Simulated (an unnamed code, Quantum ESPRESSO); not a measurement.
# Mode couplings of MgTi in the Bh ordering in a second program, part 2 of 4

Each step names its level of theory.

So far. Step 2 (Relaxing tightly for phonons): The largest force is now zero by symmetry and the largest stress component 0.0068 GPa. Step 3 (Ground state with pw.x): With these potentials, mesh and smearing the cell is at 0.12 GPa. The relaxed cell has a = 2.870, c = 5.198 Å (conventional setting).

The structure was built from a prototype and need not be the compound's stable phase.

### Step 4. Phonons and couplings with ph.x: Fermi–Dirac smearing of 0.1 eV

Level of this step: DFT PBEsol, scalar-relativistic, plane waves, GBRV ultrasoft pseudopotentials (Quantum ESPRESSO).

ph.x gives each mode's frequency and linewidth; λ of a mode follows from Gaussian double-delta sums over the k mesh, here at four widths.

ph.in

```
phonons and couplings
&inputph
   prefix = 'x'
   outdir = './tmp'
   tr2_ph = 1.0d-15
   fildyn = 'x.dyn'
   fildvscf = 'dvscf'
   ldisp = .true.
   nq1 = 2
   nq2 = 2
   nq3 = 2
   electron_phonon = 'simple'
   el_ph_ngauss = 0
   el_ph_sigma = 0.00734986
   el_ph_nsigma = 4
   alpha_mix(1) = 0.5
   amass(1) = 24.305
   amass(2) = 47.867
/
```

On the command line:

```bash
$ OMP_NUM_THREADS=1 mpirun -n 4 ph.x -nk 4 -in ph.in > ph.x.log
```

The log of the run:

```text
[banner, memory and clock lines left out]
Program PHONON v.7.5

     ./tmp/x.save/

     IMPORTANT: XC functional enforced from input :
     Exchange-correlation= PBESOL
                           (   1   4  10   8   0   0   0)
     Any further DFT definition will be discarded
     Please, verify this is what you really want

     G-vector sticks info

     Check: negative core charge=   -0.000003

     negative rho (up, down):  4.610E-04 0.000E+00
     Reading collected, re-writing distributed wavefunctions in ./tmp/

     Dynamical matrices for ( 2, 2, 2)  uniform grid of q-points
     (   4 q-points):
       N         xq(1)         xq(2)         xq(3)
       1   0.000000000   0.000000000   0.000000000
       2   0.000000000   0.000000000  -0.276015044
       3   0.000000000  -0.577350269   0.000000000
       4   0.000000000  -0.577350269  -0.276015044

     Number and degeneracy of irreps per q-point
       N         xq(1)         xq(2)         xq(3)   N irreps
       1   0.000000000   0.000000000   0.000000000       4
        2   2   1   1
       2   0.000000000   0.000000000  -0.276015044       4
        1   1   2   2
       3   0.000000000  -0.577350269   0.000000000       6
     No degeneracy
       4   0.000000000  -0.577350269  -0.276015044       6
     No degeneracy

     Saving dvscf to file. Distribute only q points, not irreducible representations.

     Calculation of q =    0.0000000   0.0000000   0.0000000

     phonons and couplings

     bravais-lattice index     =            4
     lattice parameter (alat)  =       5.4228  a.u.
     unit-cell volume          =     250.1713 (a.u.)^3
     number of atoms/cell      =            2
     number of atomic types    =            2
     kinetic-energy cut-off    =      52.0000  Ry
     charge density cut-off    =     416.0000  Ry
     convergence threshold     =      1.0E-15
     beta                      =       0.5000
     number of iterations used =            4
     Exchange-correlation= PBESOL
                           (   1   4  10   8   0   0   0)

     celldm(1)=    5.42279  celldm(2)=    0.00000  celldm(3)=    1.81150
     celldm(4)=    0.00000  celldm(5)=    0.00000  celldm(6)=    0.00000

     crystal axes: (cart. coord. in units of alat)
               a(1) = (  1.0000  0.0000  0.0000 )
               a(2) = ( -0.5000  0.8660  0.0000 )
               a(3) = (  0.0000  0.0000  1.8115 )

     reciprocal axes: (cart. coord. in units 2 pi/alat)
               b(1) = (  1.0000  0.5774 -0.0000 )
               b(2) = (  0.0000  1.1547  0.0000 )
               b(3) = (  0.0000 -0.0000  0.5520 )

     Atoms inside the unit cell:

     Cartesian axes

     site n.  atom      mass           positions (alat units)
        1  Mg     24.3050   tau(    1) = (   -0.00000    0.57735    0.45287  )
        2  Ti     47.8670   tau(    2) = (    0.50000    0.28868    1.35862  )

     Computing dynamical matrix for
                    q = (   0.0000000   0.0000000   0.0000000 )

     13 Sym.Ops. (with q -> -q+G )

     G cutoff =  309.8703  (  35901 G-vectors)     FFT grid: ( 36, 36, 64)
     G cutoff =  154.9352  (  12693 G-vectors)  smooth grid: ( 25, 25, 48)

     number of k points=    30  Fermi-Dirac smearing, width (Ry)=  0.0073

     PseudoPot. # 1 for Mg read from file:
     ./pseudo/Mg.upf
     Pseudo is Ultrasoft, Zval = 10.0
     Using radial grid of  821 points,  7 beta functions with:
                l(1) =   0
                l(2) =   0
                l(3) =   0
                l(4) =   1
                l(5) =   1
                l(6) =   2
                l(7) =   2
     Q(r) pseudized with  8 coefficients,  rinner =    1.200   1.200   1.200
                                                       1.200   1.200

     PseudoPot. # 2 for Ti read from file:
     ./pseudo/Ti.upf
     Pseudo is Ultrasoft + core correction, Zval = 12.0
     Using radial grid of  851 points,  6 beta functions with:
                l(1) =   0
                l(2) =   0
                l(3) =   1
                l(4) =   1
                l(5) =   2
                l(6) =   2
     Q(r) pseudized with  6 coefficients,  rinner =    1.000   1.000   1.000
                                                       1.000   1.000

     Mode symmetry, D_3h (-62m) point group:

     Atomic displacements:
     There are    4 irreducible representations

     Representation     1      2 modes -  To be done

     Representation     2      2 modes -  To be done

     Representation     3      1 modes -  To be done

     Representation     4      1 modes -  To be done

     Alpha used in Ewald sum =   2.8000

     negative rho (up, down):  4.610E-04 0.000E+00

     Representation #   1 modes #   1   2

     Self-consistent Calculation

     Pert. #  1: Fermi energy shift (Ry) =     1.9877E-19     3.1347E-38
     Pert. #  2: Fermi energy shift (Ry) =     2.8460E-19     1.5673E-37

      thresh= 1.000E-02 alpha_mix =  0.500 |ddv_scf|^2 =  2.312E-06

     Pert. #  1: Fermi energy shift (Ry) =    -6.3245E-20    -2.5102E-39
     Pert. #  2: Fermi energy shift (Ry) =     4.7434E-19    -1.1020E-39

      thresh= 1.520E-04 alpha_mix =  0.500 |ddv_scf|^2 =  5.349E-08

     Pert. #  1: Fermi energy shift (Ry) =     2.1684E-19    -1.2551E-39
     Pert. #  2: Fermi energy shift (Ry) =     1.7844E-19    -5.5101E-40

      thresh= 2.313E-05 alpha_mix =  0.500 |ddv_scf|^2 =  1.796E-09

     Pert. #  1: Fermi energy shift (Ry) =     2.7105E-19    -7.6530E-42
     Pert. #  2: Fermi energy shift (Ry) =     2.9138E-19     7.6530E-42

      thresh= 4.238E-06 alpha_mix =  0.500 |ddv_scf|^2 =  1.133E-11

     Pert. #  1: Fermi energy shift (Ry) =     1.5360E-19    -1.3393E-41
     Pert. #  2: Fermi energy shift (Ry) =     1.7392E-19    -9.5662E-42

      thresh= 3.366E-07 alpha_mix =  0.500 |ddv_scf|^2 =  2.309E-13

     Pert. #  1: Fermi energy shift (Ry) =    -3.7495E-19    -8.6096E-42
     Pert. #  2: Fermi energy shift (Ry) =     3.3430E-19    -5.7397E-42

      thresh= 4.805E-08 alpha_mix =  0.500 |ddv_scf|^2 =  9.272E-15

     Pert. #  1: Fermi energy shift (Ry) =    -2.5298E-19    -6.6963E-42
     Pert. #  2: Fermi energy shift (Ry) =     2.1910E-19    -4.7831E-42

      thresh= 9.629E-09 alpha_mix =  0.500 |ddv_scf|^2 =  3.180E-16

     End of self-consistent calculation

     Convergence has been achieved

     Representation #   2 modes #   3   4

     Self-consistent Calculation

     Pert. #  1: Fermi energy shift (Ry) =     1.4275E-18     0.0000E+00
     Pert. #  2: Fermi energy shift (Ry) =     1.2559E-18    -1.5673E-38

      thresh= 1.000E-02 alpha_mix =  0.500 |ddv_scf|^2 =  2.970E-06

[...]
1.000   1.000

     atomic species   valence    mass     pseudopotential
     Mg               10.00    24.30500     Mg( 1.00)
     Ti               12.00    47.86700     Ti( 1.00)

     12 Sym. Ops. (no inversion) found

   Cartesian axes

     site n.     atom                  positions (alat units)
         1        Mg     tau(   1) = (  -0.0000000   0.5773503   0.4528739  )
         2        Ti     tau(   2) = (   0.5000000   0.2886751   1.3586216  )

     number of k points=   126  Fermi-Dirac smearing, width (Ry)=  0.0073

     Number of k-points >= 100: set verbosity='high' to print them.

     Dense  grid:    35901 G-vectors     FFT dimensions: (  36,  36,  64)

     Smooth grid:    12693 G-vectors     FFT dimensions: (  25,  25,  48)

     Check: negative core charge=   -0.000003

     The potential is recalculated from file :
     ./tmp/_ph0/x.q_4/x.save/charge-density

     negative rho (up, down):  4.610E-04 0.000E+00
     Starting wfcs are   15 atomic +    6 random wfcs

     Band Structure Calculation
     Davidson diagonalization with overlap

     ethr =  4.55E-11,  avg # of iterations = 14.2

     End of band structure calculation

     Number of k-points >= 100: set verbosity='high' to print the bands.

     the Fermi energy is     9.5394 ev

     Writing config to output data dir ./tmp/_ph0/x.q_4/x.save/ :
     XML data file

     phonons and couplings

     bravais-lattice index     =            4
     lattice parameter (alat)  =       5.4228  a.u.
     unit-cell volume          =     250.1713 (a.u.)^3
     number of atoms/cell      =            2
     number of atomic types    =            2
     kinetic-energy cut-off    =      52.0000  Ry
     charge density cut-off    =     416.0000  Ry
     convergence threshold     =      1.0E-15
     beta                      =       0.5000
     number of iterations used =            4
     Exchange-correlation= PBESOL
                           (   1   4  10   8   0   0   0)

     celldm(1)=    5.42279  celldm(2)=    0.00000  celldm(3)=    1.81150
     celldm(4)=    0.00000  celldm(5)=    0.00000  celldm(6)=    0.00000

     crystal axes: (cart. coord. in units of alat)
               a(1) = (  1.0000  0.0000  0.0000 )
               a(2) = ( -0.5000  0.8660  0.0000 )
               a(3) = (  0.0000  0.0000  1.8115 )

     reciprocal axes: (cart. coord. in units 2 pi/alat)
               b(1) = (  1.0000  0.5774 -0.0000 )
               b(2) = (  0.0000  1.1547  0.0000 )
               b(3) = (  0.0000 -0.0000  0.5520 )

     Atoms inside the unit cell:

     Cartesian axes

     site n.  atom      mass           positions (alat units)
        1  Mg     24.3050   tau(    1) = (   -0.00000    0.57735    0.45287  )
        2  Ti     47.8670   tau(    2) = (    0.50000    0.28868    1.35862  )

     Computing dynamical matrix for
                    q = (   0.0000000  -0.5773503  -0.2760150 )

      5 Sym.Ops. (with q -> -q+G )

     G cutoff =  309.8703  (  35901 G-vectors)     FFT grid: ( 36, 36, 64)
     G cutoff =  154.9352  (  12693 G-vectors)  smooth grid: ( 25, 25, 48)

     number of k points=   126  Fermi-Dirac smearing, width (Ry)=  0.0073

     PseudoPot. # 1 for Mg read from file:
     ./pseudo/Mg.upf
     Pseudo is Ultrasoft, Zval = 10.0
     Using radial grid of  821 points,  7 beta functions with:
[...]
l(6) =   2
                l(7) =   2
     Q(r) pseudized with  8 coefficients,  rinner =    1.200   1.200   1.200
                                                       1.200   1.200

     PseudoPot. # 2 for Ti read from file:
     ./pseudo/Ti.upf
     Pseudo is Ultrasoft + core correction, Zval = 12.0
     Using radial grid of  851 points,  6 beta functions with:
                l(1) =   0
                l(2) =   0
                l(3) =   1
                l(4) =   1
                l(5) =   2
                l(6) =   2
     Q(r) pseudized with  6 coefficients,  rinner =    1.000   1.000   1.000
                                                       1.000   1.000

     Atomic displacements:
     There are    6 irreducible representations

     Representation     1      1 modes -  To be done

     Representation     2      1 modes -  To be done

     Representation     3      1 modes -  To be done

     Representation     4      1 modes -  To be done

     Representation     5      1 modes -  To be done

     Representation     6      1 modes -  To be done

     Alpha used in Ewald sum =   2.8000

     negative rho (up, down):  4.610E-04 0.000E+00

     Representation #   1 mode #   1

     Self-consistent Calculation

[...]
End of self-consistent calculation

     Convergence has been achieved

     Representation #   2 mode #   2

     Self-consistent Calculation

[...]
End of self-consistent calculation

     Convergence has been achieved

     Representation #   3 mode #   3

     Self-consistent Calculation

[...]
End of self-consistent calculation

     Convergence has been achieved

     Representation #   4 mode #   4

     Self-consistent Calculation

[...]
End of self-consistent calculation

     Convergence has been achieved

     Representation #   5 mode #   5

     Self-consistent Calculation

[...]
End of self-consistent calculation

     Convergence has been achieved

     Representation #   6 mode #   6

     Self-consistent Calculation

[...]
thresh= 7.564E-04 alpha_mix =  0.500 |ddv_scf|^2 =  2.492E-07

      thresh= 4.992E-05 alpha_mix =  0.500 |ddv_scf|^2 =  5.361E-09

      thresh= 7.322E-06 alpha_mix =  0.500 |ddv_scf|^2 =  4.067E-10

      thresh= 2.017E-06 alpha_mix =  0.500 |ddv_scf|^2 =  6.171E-12

      thresh= 2.484E-07 alpha_mix =  0.500 |ddv_scf|^2 =  2.170E-13

      thresh= 4.658E-08 alpha_mix =  0.500 |ddv_scf|^2 =  4.663E-15

      thresh= 6.829E-09 alpha_mix =  0.500 |ddv_scf|^2 =  1.539E-15

      thresh= 3.924E-09 alpha_mix =  0.500 |ddv_scf|^2 =  1.055E-16

     End of self-consistent calculation

     Convergence has been achieved

     Number of q in the star =    3
     List of q in the star:
          1   0.000000000  -0.577350269  -0.276015044
          2   0.500000000   0.288675135   0.276015044
          3  -0.500000000   0.288675135   0.276015044

     Diagonalizing the dynamical matrix

     q = (    0.000000000  -0.577350269  -0.276015044 )

 **************************************************************************
     freq (    1) =       1.047433 [THz] =      34.938594 [cm-1]
     freq (    2) =       4.786453 [THz] =     159.658872 [cm-1]
     freq (    3) =       5.576848 [THz] =     186.023640 [cm-1]
     freq (    4) =       5.785810 [THz] =     192.993856 [cm-1]
     freq (    5) =       6.380489 [THz] =     212.830215 [cm-1]
     freq (    6) =      10.698819 [THz] =     356.874198 [cm-1]
 **************************************************************************

     Gaussian Broadening:   0.007 Ry, ngauss=   0
     DOS = 11.181224 states/spin/Ry/Unit Cell at Ef=  9.550565 eV
     double delta at Ef =100.181079
[...]
Gaussian Broadening:   0.015 Ry, ngauss=   0
     DOS = 12.461942 states/spin/Ry/Unit Cell at Ef=  9.544572 eV
     double delta at Ef =323.191901
[...]
Gaussian Broadening:   0.022 Ry, ngauss=   0
     DOS = 14.420478 states/spin/Ry/Unit Cell at Ef=  9.534273 eV
     double delta at Ef =460.006873
[...]
lambda(    5)=  0.0016   gamma=    0.87 GHz
     lambda(    6)=  0.0183   gamma=   28.83 GHz

     Gaussian Broadening:   0.029 Ry, ngauss=   0
     DOS = 15.720202 states/spin/Ry/Unit Cell at Ef=  9.527448 eV
     double delta at Ef =524.130104
     lambda(    1)=  8.9259   gamma=  147.01 GHz
     lambda(    2)=  0.2460   gamma=   84.61 GHz
     lambda(    3)=  0.1579   gamma=   73.73 GHz
     lambda(    4)=  0.0287   gamma=   14.41 GHz
     lambda(    5)=  0.0017   gamma=    1.05 GHz
     lambda(    6)=  0.0165   gamma=   28.30 GHz
```

Hardware: 4 MPI ranks of Arm Neoverse V1, shared host.

Numbers from this step:

- highest frequency, solved or plainly interpolated: 357.8 cm⁻¹
- omega log against width: 8.915, 5.921, 5.348, 5.255 meV, at widths 0.1 to 0.4 eV

As ph.x prints them, no sum rule imposed; at the zone centre the sum is no linewidth. Double-delta sums:

| q1 | q2 | q3 | star | mode | omega (meV) | lambda_q, sigma 0.1 eV | lambda_q, sigma 0.2 eV | lambda_q, sigma 0.3 eV | lambda_q, sigma 0.4 eV | half width at sigma 0.2 (meV) |
| --- | --- | --- | --- | --- | --- | --- | --- | --- | --- | --- |
| 0 | 0 | 0 | 1 | 1 | -2.07 | 0 | 0 | 0 | 0 | 1.65e-4 |
| 0 | 0 | 0 | 1 | 2 | -2.07 | 0 | 0 | 0 | 0 | 1.65e-4 |
| 0 | 0 | 0 | 1 | 3 | -1.949 | 0 | 0 | 0 | 0 | 2.89e-4 |
| 0 | 0 | 0 | 1 | 4 | 14.48 | 0.3939 | 0.1555 | 0.0756 | 0.0494 | 0.0938 |
| 0 | 0 | 0 | 1 | 5 | 14.48 | 0.3939 | 0.1555 | 0.0756 | 0.0494 | 0.0938 |
| 0 | 0 | 0 | 1 | 6 | 32.55 | 0 | 8.00e-4 | 0.0028 | 0.0069 | 0.002399 |
| 0 | 0 | -0.5 | 1 | 1 | 7.315 | 0.8144 | 0.3328 | 0.2181 | 0.1886 | 0.05124 |
| 0 | 0 | -0.5 | 1 | 2 | 7.315 | 0.8144 | 0.3328 | 0.2181 | 0.1886 | 0.05124 |
| 0 | 0 | -0.5 | 1 | 3 | 11.5 | 0.1191 | 0.1079 | 0.06 | 0.0419 | 0.04103 |
| 0 | 0 | -0.5 | 1 | 4 | 11.5 | 0.1191 | 0.1079 | 0.06 | 0.0419 | 0.04103 |
| 0 | 0 | -0.5 | 1 | 5 | 21.26 | 0.0602 | 0.0551 | 0.0313 | 0.0241 | 0.07167 |
| 0 | 0 | -0.5 | 1 | 6 | 27.54 | 0.0816 | 0.0276 | 0.0221 | 0.0238 | 0.0603 |
| 0 | -0.5 | 0 | 3 | 1 | 5.67 | 0.404 | 1.836 | 4.237 | 5.416 | 0.1699 |
| 0 | -0.5 | 0 | 3 | 2 | 17.57 | 0.1116 | 0.1304 | 0.1311 | 0.1306 | 0.1159 |
| 0 | -0.5 | 0 | 3 | 3 | 17.75 | 0.0041 | 0.1078 | 0.1903 | 0.2148 | 0.09777 |
| 0 | -0.5 | 0 | 3 | 4 | 27.64 | 0.0645 | 0.072 | 0.0652 | 0.0587 | 0.1583 |
| 0 | -0.5 | 0 | 3 | 5 | 28.15 | 0.0059 | 0.0109 | 0.016 | 0.0174 | 0.02486 |
| 0 | -0.5 | 0 | 3 | 6 | 44.36 | 0.0457 | 0.0233 | 0.0198 | 0.0183 | 0.1318 |
| 0 | -0.5 | -0.5 | 3 | 1 | 4.332 | 0.1724 | 3.058 | 7.221 | 8.926 | 0.1651 |
| 0 | -0.5 | -0.5 | 3 | 2 | 19.8 | 0.0799 | 0.2466 | 0.2664 | 0.246 | 0.2781 |
| 0 | -0.5 | -0.5 | 3 | 3 | 23.06 | 0.018 | 0.0763 | 0.1265 | 0.1579 | 0.1168 |
| 0 | -0.5 | -0.5 | 3 | 4 | 23.93 | 0.0012 | 0.0127 | 0.0244 | 0.0287 | 0.02089 |
| 0 | -0.5 | -0.5 | 3 | 5 | 26.39 | 1.00e-4 | 0.001 | 0.0016 | 0.0017 | 0.001944 |
| 0 | -0.5 | -0.5 | 3 | 6 | 44.25 | 0.0203 | 0.0235 | 0.0183 | 0.0165 | 0.1324 |

Mean over the q mesh without its centre; few wavevectors enter, so none of the widths can be taken as converged. Coupling constant λ, lambda against Gaussian width:

| Gaussian width (eV) | coupling constant λ, lambda |
| --- | --- |
| 0.100 | 0.685 |
| 0.200 | 2.54 |
| 0.300 | 5.37 |
| 0.400 | 6.60 |

λ runs from 0.685 at 0.1 eV to 6.60 at 0.4 eV.

(Part 2 of 4 ends here.)

[Logs are printed without paths, hosts, clocks, repeated set-up lines and the standing remarks that a program may print on its own settings, such as how far it seeks lower states.]

[Hosts, paths, dates, database ids (printed as entryN), source tags and the programs' standing remarks are cut or masked in the printed files.]
